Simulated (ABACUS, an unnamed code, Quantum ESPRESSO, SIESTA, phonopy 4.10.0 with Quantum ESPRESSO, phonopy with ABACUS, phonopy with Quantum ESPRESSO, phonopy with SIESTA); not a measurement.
# KH3Pb (Pm-3m): zone-centre modes from displaced atoms

Is this structure of KH3Pb (Pm-3m) stable at the zone centre, and do the programs agree?

Method: DFT LDA, scalar-relativistic, plane waves, PseudoDojo norm-conserving pseudopotentials (first level), in Quantum ESPRESSO 7.5.

The structure was built from a prototype and need not be the compound's stable phase.

### Step 1. The starting structure

It takes space group Pm-3m (No. 221, cubic). The conventional cell has a = 4.978 Å, b = 4.978 Å, c = 4.978 Å, α = 90.00°, β = 90.00°, γ = 90.00°. K has 12 H at 3.52 Å nearest. Nearest to Pb lie 6 H at 2.49 Å. H has 2 Pb at 2.49 Å nearest. Farther neighbours are not listed.

### Step 2. A first look

A cheap run with smearing and empty bands tells whether the crystal has a gap, which sets the smearing width and the k meshes later on.

This step: DFT LDA, scalar-relativistic, plane waves, PAW; PAW set soft_1 (unnamed code).

Contents of input.yaml:

```yaml
crystal:
  lattice:
    - [4.9784, 0.0, 0.0]
    - [0.0, 4.9784, 0.0]
    - [0.0, 0.0, 4.9784]
  atoms:
    - { symbol: K, position: [0.0, 0.0, 0.0] }
    - { symbol: Pb, position: [0.5, 0.5, 0.5] }
    - { symbol: H, position: [0.5, 0.5, 0.0] }
    - { symbol: H, position: [0.5, 0.0, 0.5] }
    - { symbol: H, position: [0.0, 0.5, 0.5] }
kpoints:
  mp_grid: { grid: [4, 4, 4] }
hamiltonian:
  xc: lda
  pseudopotentials: { kind: paw, paw: { folder: soft_1 }, xc_functional: pbe }
scf:
  occupations: { method: gaussian, width: 0.1 }
output:
  forces: true
  stress: true
  eigenvalues: true
```

Started as:

```sh
$ dft run input.yaml --threads 2 --pin off --max-ram 5120MiB --backend cpu --events-out ev --progress --plain --runs-dir out
```

Numbers of over 12 decimals in the logs are rounded to 6 here.

What it wrote:

```text
Engine: dft, x86_64-unknown-linux-gnu
Pseudopotentials: kind: paw
Pseudopotential: K, paw, valence charge 9, recommended cutoff 420 eV (normal), soft_1/K.paw
Pseudopotential: Pb, paw, valence charge 14, recommended cutoff 420 eV (normal), soft_1/Pb.paw
Pseudopotential: H, paw, valence charge 1, recommended cutoff 420 eV (normal), soft_1/H.paw
Functional definition: SPW92
  exchange = slater_x
  correlation = pw_c
Crystal: 5 atoms, lattice volume = 123.387 Å³
Basis set: ecut = 420 eV, 2469 PW (Γ)
Bands: 18, of which v1, the nominal top of the filled ones, is band 13 counted from 1 (12 counted from 0)
Symmetry: 48 space group operations
Space group: Pm-3m (ITA 221), of the structure as read, at distance tolerance 5.0e-5 Å
k-points: 10 of 64
Non-local potential: K, projectors of the file, l = 0: 3, l = 1: 2, l = 2: 2
Non-local potential: Pb, projectors of the file, l = 0: 2, l = 1: 2, l = 2: 2, l = 3: 1
[...]
--- Forces (eV/Å), atoms counted from 1 ---
  atom   1  K     -0.00000000     0.00000000     0.00000000
  atom   2  Pb     0.00000000    -0.00000000     0.00000000
  atom   3  H     -0.00000000    -0.00000000    -0.00000000
  atom   4  H     -0.00000000     0.00000000     0.00000000
  atom   5  H      0.00000000    -0.00000000     0.00000000
  max |Σ_I F_I| component: 5.89e-29 eV/Å
--- Stress (GPa, compression-positive) ---
       -4.954560      -0.000000      -0.000000
       -0.000000      -4.954560       0.000000
        0.000000       0.000000      -4.954560
  P = ⅓ Tr σ = -4.9546 GPa (-49.546 kbar)
--- Band table (eV; the first three rows and the last of 10) ---
  k-point 0: bands = [... 9 lower, -6.3429, 1.2867, 1.2867, 2.1653, 3.1936, 3.1936, 3.1936, 7.5088, ... 1 higher]
  k-point 1: bands = [... 9 lower, -6.1860, -0.2109, 1.3680, 2.0603, 3.2874, 3.2874, 5.6208, 6.8460, ... 1 higher]
  k-point 2: bands = [... 9 lower, -6.0031, -1.1392, 1.4561, 2.2891, 3.3878, 3.3878, 5.7075, 6.5370, ... 1 higher]
  k-point 9: bands = [... 9 lower, -5.3468, -0.7610, -0.7610, -0.7610, 5.5576, 5.5576, 5.5576, 7.3090, ... 1 higher]
[key lines of the parts left out:]
SCF converged after 7 iterations
Free energy (F): -13145.790501 eV
Fermi energy:    2.741325 eV
```

The job ended after 1 s (2 threads of AMD EPYC 7B13 (Zen 3), shared host; peak memory 0.35 GiB; 1.7 s of CPU time).

Numbers from this step:

```
pressure          : -4.955 GPa
gap on the k-mesh : 0.9045 eV
volume per atom   : 24.68 Å³
```

A gap of 0.90 eV opens on this mesh, so the crystal is taken as an insulator; the start stands at -5.0 GPa.

### Step 3. The level's own cell, Quantum ESPRESSO LDA

A level has its own equilibrium cell, which is sought here; levels that aren't relaxed below take the first one's cell. Plane waves with PseudoDojo NC potentials: the basis doesn't move with the atoms and converges with the cutoff.

This step: DFT LDA, scalar-relativistic, plane waves, PseudoDojo norm-conserving pseudopotentials (Quantum ESPRESSO 7.5).

Contents of relax.py:

```python
import os
import numpy as np
from ase.io import read, write
from ase.calculators.espresso import Espresso, EspressoProfile
from ase.constraints import FixSymmetry
from ase.optimize import BFGS
from ase.filters import FrechetCellFilter

def calculator(label):
    return Espresso(profile=EspressoProfile(command='mpirun -n 2 pw.x -nk 2', pseudo_dir=os.path.abspath('pseudo')), directory=label,
                    pseudopotentials={'K': 'K.upf', 'Pb': 'Pb.upf', 'H': 'H.upf'}, kpts=(6, 6, 6),
                    input_data=dict(ecutwfc=77.0, ecutrho=308.0, occupations='smearing', smearing='gaussian', degauss=0.002, conv_thr=1e-10,
                                    mixing_beta=0.7, electron_maxstep=200, tprnfor=True, tstress=True))

atoms = read('POSCAR')
atoms.set_constraint(FixSymmetry(atoms, symprec=1e-3))
atoms.calc = calculator('relax')
opt = BFGS(FrechetCellFilter(atoms), trajectory='relax.traj')
if not opt.run(fmax=0.002, steps=80):
    raise RuntimeError('relaxation not converged')
print('cell', atoms.cell.cellpar().round(4), 'volume per atom', round(atoms.get_volume() / len(atoms), 4))
```

Contents of POSCAR:

```
K  Pb H 
 1.0000000000000000
     4.9783999999999997    0.0000000000000000    0.0000000000000000
     0.0000000000000000    4.9783999999999997    0.0000000000000000
     0.0000000000000000    0.0000000000000000    4.9783999999999997
 K   Pb  H  
   1   1   3
Direct
  0.0000000000000000  0.0000000000000000  0.0000000000000000
  0.5000000000000000  0.5000000000000000  0.5000000000000000
  0.5000000000000000  0.5000000000000000  0.0000000000000000
  0.5000000000000000  0.0000000000000000  0.5000000000000000
  0.0000000000000000  0.5000000000000000  0.5000000000000000
```

Started as:

```sh
$ python relax.py
```

What it wrote:

```text
[clock times left out]
Step          Energy          fmax
BFGS:    0    -2771.620269        0.827914
BFGS:    1    -2771.649419        0.816660
BFGS:    2    -2772.075982        0.597189
BFGS:    3    -2772.352611        0.315010
BFGS:    4    -2772.447008        0.009402
BFGS:    5    -2772.447085        0.002032
BFGS:    6    -2772.447086        0.000000
cell [ 4.4092  4.4092  4.4092 90.     90.     90.    ] volume per atom 17.144
```

The steps of the relaxation:

```tsv
step	energy less that of the first step (eV)	volume (Å³)
1	0.0000	123.39
2	-0.0291	122.51
3	-0.4557	108.66
4	-0.7323	96.37
5	-0.8267	85.48
6	-0.8268	85.77
7	-0.8268	85.72
```

```tsv
conventional cell, symmetrised	before	after	change
a (Å)	4.978	4.409	-11.4 %
b (Å)	4.978	4.409	-11.4 %
c (Å)	4.978	4.409	-11.4 %
volume (Å³/atom)	24.68	17.14	-30.5 %
```

Final coordinates:

```cif
data_structure
_symmetry_space_group_name_H-M 'P 1'
_symmetry_Int_Tables_number 1
_cell_length_a 4.4092
_cell_length_b 4.4092
_cell_length_c 4.4092
_cell_angle_alpha 90.000
_cell_angle_beta 90.000
_cell_angle_gamma 90.000
_cell_volume 85.72
loop_
_atom_site_label
_atom_site_type_symbol
_atom_site_fract_x
_atom_site_fract_y
_atom_site_fract_z
_atom_site_occupancy
K1 K 0.00000 0.00000 0.00000 1
Pb2 Pb 0.50000 0.50000 0.50000 1
H3 H 0.50000 0.50000 0.00000 1
H4 H 0.50000 0.00000 0.50000 1
H5 H 0.00000 0.50000 0.50000 1
```

Worked out from the results:

```
volume per atom : 17.14 Å³
```

The cutoff is raised for this step, since the stress converges more slowly than the forces and a low one would shrink the cell.

### Step 4. Displaced cells, Quantum ESPRESSO LDA (own cell)

At the zone centre all cells move alike, so single atoms of the unit cell are moved, by 0.01 Å along the few directions that symmetry leaves unlike.

Contents of forces.py:

```python
import os
import numpy as np
from ase.io import read, write
from ase.calculators.espresso import Espresso, EspressoProfile
from glob import glob

def calculator(label):
    return Espresso(profile=EspressoProfile(command='mpirun -n 2 pw.x -nk 2', pseudo_dir=os.path.abspath('pseudo')), directory=label,
                    pseudopotentials={'K': 'K.upf', 'Pb': 'Pb.upf', 'H': 'H.upf'}, kpts=(6, 6, 6),
                    input_data=dict(ecutwfc=64.0, ecutrho=256.0, occupations='smearing', smearing='gaussian', degauss=0.002, conv_thr=1e-10,
                                    mixing_beta=0.7, electron_maxstep=200, tprnfor=True, tstress=False))

forces = []
for name in sorted(glob('POSCAR-*')):
    atoms = read(name, format='vasp')
    atoms.calc = calculator(name.replace('POSCAR', 'disp'))
    forces.append(atoms.get_forces())
    print(name, 'energy', round(atoms.get_potential_energy(), 6), 'eV  largest force', round(float(abs(forces[-1]).max()), 5), 'eV/A', flush=True)
np.save('forces.npy', np.array(forces))
```

Contents of POSCAR:

```
K  Pb H 
 1.0000000000000000
     4.4092135000000008    0.0000000000000000    0.0000000000000000
     0.0000000000000000    4.4092135000000008    0.0000000000000000
     0.0000000000000000    0.0000000000000000    4.4092135000000008
 K   Pb  H  
   1   1   3
Direct
  0.0000000000000000  0.0000000000000000  0.0000000000000000
  0.5000000000000000  0.5000000000000000  0.5000000000000000
  0.5000000000000000  0.5000000000000000  0.0000000000000000
  0.5000000000000000  0.0000000000000000  0.5000000000000000
  0.0000000000000000  0.5000000000000000  0.5000000000000000
```

Contents of displace.py:

```python
import phonopy
from phonopy.interface.calculator import read_crystal_structure, write_supercells_with_displacements

cell, info = read_crystal_structure('POSCAR', interface_mode='vasp')
ph = phonopy.Phonopy(cell, supercell_matrix=[1, 1, 1], primitive_matrix='P')
ph.generate_displacements(distance=0.01)
write_supercells_with_displacements('vasp', ph.supercell, ph.supercells_with_displacements)
ph.save('phonopy_disp.yaml')
print(len(ph.supercells_with_displacements), 'displaced supercells of', len(ph.supercell), 'atoms')
```

Started as:

```sh
$ python displace.py
$ python forces.py
```

What it wrote:

```text
POSCAR-001 energy -2772.442193 eV  largest force 0.00956 eV/A
POSCAR-002 energy -2772.442166 eV  largest force 0.01874 eV/A
POSCAR-003 energy -2772.442292 eV  largest force 0.02413 eV/A
```

The largest force components lie between 0.0096 and 0.024 eV/Å.

### Step 5. From forces to phonons, Quantum ESPRESSO LDA (own cell)

Forces over shifts give the constants, symmetry fills in the rest, and the drift of the forces is removed so that the acoustic modes vanish at Γ.

Contents of phonons.py:

```python
import numpy as np
import phonopy

ph = phonopy.load('phonopy_disp.yaml', produce_fc=False, is_nac=False)
f = np.load('forces.npy')
ph.forces = f - f.mean(axis=1, keepdims=True)
ph.produce_force_constants()
ph.symmetrize_force_constants()
ph.run_qpoints([[0, 0, 0]])
print('THz', np.round(ph.qpoints.frequencies[0], 3))
ph.set_irreps([0, 0, 0], degeneracy_tolerance=0.05)
ph.show_irreps()
```

Started as:

```sh
$ python phonons.py
```

What it wrote:

```text
THz [-29.454 -29.454 -29.454  -2.551  -2.551  -2.551  -0.      0.      0.
   1.345   1.345   1.345  10.044  10.044  10.044]

-------------------------------
  Irreducible representations
-------------------------------
q-point: [0. 0. 0.]
Point group: m-3m
Point group at q-point: m-3m

Original rotation matrices:

     1         2         3         4         5         6
 --------  --------  --------  --------  --------  --------
  1  0  0  -1  0  0   0 -1  0   0  1  0  -1  0  0   1  0  0
  0  1  0   0 -1  0   1  0  0  -1  0  0   0 -1  0   0  1  0
  0  0  1   0  0 -1   0  0  1   0  0 -1   0  0  1   0  0 -1

     7         8         9        10        11        12
 --------  --------  --------  --------  --------  --------
  0  1  0   0 -1  0   1  0  0  -1  0  0   0 -1  0   0  1  0
 -1  0  0   1  0  0   0 -1  0   0  1  0  -1  0  0   1  0  0
  0  0  1   0  0 -1   0  0 -1   0  0  1   0  0 -1   0  0  1

    13        14        15        16        17        18
 --------  --------  --------  --------  --------  --------
 -1  0  0   1  0  0   0  1  0   0 -1  0   0  0  1   0  0 -1
  0  1  0   0 -1  0   1  0  0  -1  0  0   1  0  0  -1  0  0
  0  0 -1   0  0  1   0  0 -1   0  0  1   0  1  0   0 -1  0

    19        20        21        22        23        24
 --------  --------  --------  --------  --------  --------
  0  0  1   0  0 -1   0  0  1   0  0 -1   0  0  1   0  0 -1
  0 -1  0   0  1  0  -1  0  0   1  0  0   0  1  0   0 -1  0
  1  0  0  -1  0  0   0 -1  0   0  1  0  -1  0  0   1  0  0

    25        26        27        28        29        30
 --------  --------  --------  --------  --------  --------
  0  0 -1   0  0  1   0  0 -1   0  0  1   0  0 -1   0  0  1
  1  0  0  -1  0  0   0 -1  0   0  1  0  -1  0  0   1  0  0
  0 -1  0   0  1  0  -1  0  0   1  0  0   0  1  0   0 -1  0

    31        32        33        34        35        36
 --------  --------  --------  --------  --------  --------
  0  0 -1   0  0  1   0  1  0   0 -1  0   1  0  0  -1  0  0
[...]
37        38        39        40        41        42
 --------  --------  --------  --------  --------  --------
[...]
43        44        45        46        47        48
 --------  --------  --------  --------  --------  --------
[...]
Transformation matrix:

 1.000  0.000  0.000
 0.000  1.000  0.000
 0.000  0.000  1.000

Rotation matrices after transformation matrix:

     E         i        C4        S4       C4^2       sgh
 --------  --------  --------  --------  --------  --------
[...]
C4        S4       C4^2       sgh       C2        sgd
 --------  --------  --------  --------  --------  --------
[...]
C4^2       sgh       C2        sgd       C3        S6
 --------  --------  --------  --------  --------  --------
[...]
C2        sgd       C3        S6        C4        S4
 --------  --------  --------  --------  --------  --------
[...]
C3        S6        C2        sgd       C3        S6
 --------  --------  --------  --------  --------  --------
[...]
C4        S4        C3        S6        C4        S4
 --------  --------  --------  --------  --------  --------
[...]
0  1  0   0 -1  0   0  0  1   0  0 -1   0  0  1   0  0 -1
  1  0  0  -1  0  0   1  0  0  -1  0  0   0 -1  0   0  1  0

    C3        S6        C2        sgd       C3        S6
 --------  --------  --------  --------  --------  --------
  0 -1  0   0  1  0  -1  0  0   1  0  0   0 -1  0   0  1  0
  0  0  1   0  0 -1   0  0  1   0  0 -1   0  0 -1   0  0  1
 -1  0  0   1  0  0   0  1  0   0 -1  0   1  0  0  -1  0  0

    C2        sgd       C3        S6        C4        S4
 --------  --------  --------  --------  --------  --------
 -1  0  0   1  0  0   0  1  0   0 -1  0   1  0  0  -1  0  0
  0  0 -1   0  0  1   0  0 -1   0  0  1   0  0 -1   0  0  1
  0 -1  0   0  1  0  -1  0  0   1  0  0   0  1  0   0 -1  0

Character table:

  1 ( -29.454): T1u
    ( 3,   0.0) ( 3, 180.0) ( 1,   0.0) ( 1, 180.0) ( 1, 180.0) ( 1,   0.0)
    ( 1,   0.0) ( 1, 180.0) ( 1, 180.0) ( 1,   0.0) ( 1, 180.0) ( 1,   0.0)
    ( 1, 180.0) ( 1,   0.0) ( 1, 180.0) ( 1,   0.0) ( 0,   0.0) ( 0,   0.0)
    ( 1, 180.0) ( 1,   0.0) ( 0,   0.0) ( 0,   0.0) ( 1,   0.0) ( 1, 180.0)
    ( 0,   0.0) ( 0,   0.0) ( 1, 180.0) ( 1,   0.0) ( 0,   0.0) ( 0,   0.0)
    ( 1,   0.0) ( 1, 180.0) ( 0,   0.0) ( 0,   0.0) ( 1,   0.0) ( 1, 180.0)
    ( 0,   0.0) ( 0,   0.0) ( 1, 180.0) ( 1,   0.0) ( 0,   0.0) ( 0,   0.0)
    ( 1, 180.0) ( 1,   0.0) ( 0,   0.0) ( 0,   0.0) ( 1,   0.0) ( 1, 180.0)

  4 (  -2.551): T2u
    ( 3,   0.0) ( 3, 180.0) ( 1, 180.0) ( 1,   0.0) ( 1, 180.0) ( 1,   0.0)
    ( 1, 180.0) ( 1,   0.0) ( 1, 180.0) ( 1,   0.0) ( 1,   0.0) ( 1, 180.0)
    ( 1, 180.0) ( 1,   0.0) ( 1,   0.0) ( 1, 180.0) ( 0,   0.0) ( 0,   0.0)
    ( 1,   0.0) ( 1, 180.0) ( 0,   0.0) ( 0,   0.0) ( 1, 180.0) ( 1,   0.0)
    ( 0,   0.0) ( 0,   0.0) ( 1,   0.0) ( 1, 180.0) ( 0,   0.0) ( 0,   0.0)
    ( 1, 180.0) ( 1,   0.0) ( 0,   0.0) ( 0,   0.0) ( 1, 180.0) ( 1,   0.0)
    ( 0,   0.0) ( 0,   0.0) ( 1,   0.0) ( 1, 180.0) ( 0,   0.0) ( 0,   0.0)
    ( 1,   0.0) ( 1, 180.0) ( 0,   0.0) ( 0,   0.0) ( 1, 180.0) ( 1,   0.0)

  7 (  -0.000): T1u
[...]
10 (   1.345): T1u
[...]
13 (  10.044): T1u
    ( 3,   0.0) ( 3, 180.0) ( 1,   0.0) ( 1, 180.0) ( 1, 180.0) ( 1,   0.0)
    ( 1,   0.0) ( 1, 180.0) ( 1, 180.0) ( 1,   0.0) ( 1, 180.0) ( 1,   0.0)
    ( 1, 180.0) ( 1,   0.0) ( 1, 180.0) ( 1,   0.0) ( 0,   0.0) ( 0,   0.0)
    ( 1, 180.0) ( 1,   0.0) ( 0,   0.0) ( 0,   0.0) ( 1,   0.0) ( 1, 180.0)
    ( 0,   0.0) ( 0,   0.0) ( 1, 180.0) ( 1,   0.0) ( 0,   0.0) ( 0,   0.0)
    ( 1,   0.0) ( 1, 180.0) ( 0,   0.0) ( 0,   0.0) ( 1,   0.0) ( 1, 180.0)
    ( 0,   0.0) ( 0,   0.0) ( 1, 180.0) ( 1,   0.0) ( 0,   0.0) ( 0,   0.0)
    ( 1, 180.0) ( 1,   0.0) ( 0,   0.0) ( 0,   0.0) ( 1,   0.0) ( 1, 180.0)
```

Worked out from the results:

| Property | Result |
| --- | --- |
| highest optical zone-centre mode (no LO-TO term) | 335.0 cm⁻¹ |
| lowest optical zone-centre mode | -982.5 cm⁻¹ |

No LO-TO term; unit eigenvectors of the mass-weighted matrix. The modes at Γ (shares of kinetic energy by element, %) (negative means imaginary):

```tsv
mode	frequency (cm⁻¹)	symmetry	K %	Pb %	H %
1	-982.5	T1u	0	0	100
2	-982.5	T1u	0	0	100
3	-982.5	T1u	0	0	100
4	-85.1	T2u	0	0	100
5	-85.1	T2u	0	0	100
6	-85.1	T2u	0	0	100
7	0.0	T1u	16	83	1
8	0.0	T1u	16	83	1
9	0.0	T1u	16	83	1
10	44.9	T1u	83	15	2
11	44.9	T1u	83	15	2
12	44.9	T1u	83	15	2
13	335.0	T1u	1	2	97
14	335.0	T1u	1	2	97
15	335.0	T1u	1	2	97
```

Displacements in mode 3 (-982.5 cm⁻¹), the largest set to 1:
```
K1   0.00  0.00  0.00
Pb2  0.00  0.00  0.00
H3   0.00 -0.06  1.00
H4   0.00  0.39 -0.14
H5   0.00 -0.06 -0.14
```

Displacements in mode 6 (-85.1 cm⁻¹), the largest set to 1:
```
K1   0.00  0.00  0.00
Pb2  0.00  0.00  0.00
H3  -0.35  0.80  0.00
H4   0.35  0.00 -1.00
H5   0.00 -0.80  1.00
```

The lowest optical mode at Γ is imaginary, 982i cm⁻¹.

(Part 1 of 2 ends here.)

[Host names and launcher messages were left out of these logs when they were recorded.]

[Logs are printed without paths, hosts, clocks, repeated set-up lines and the standing remarks that a program may print on its own settings, such as how far it seeks lower states.]

[Hosts, paths, dates, database ids (printed as entryN), source tags and the programs' standing remarks are cut or masked in the printed files.]
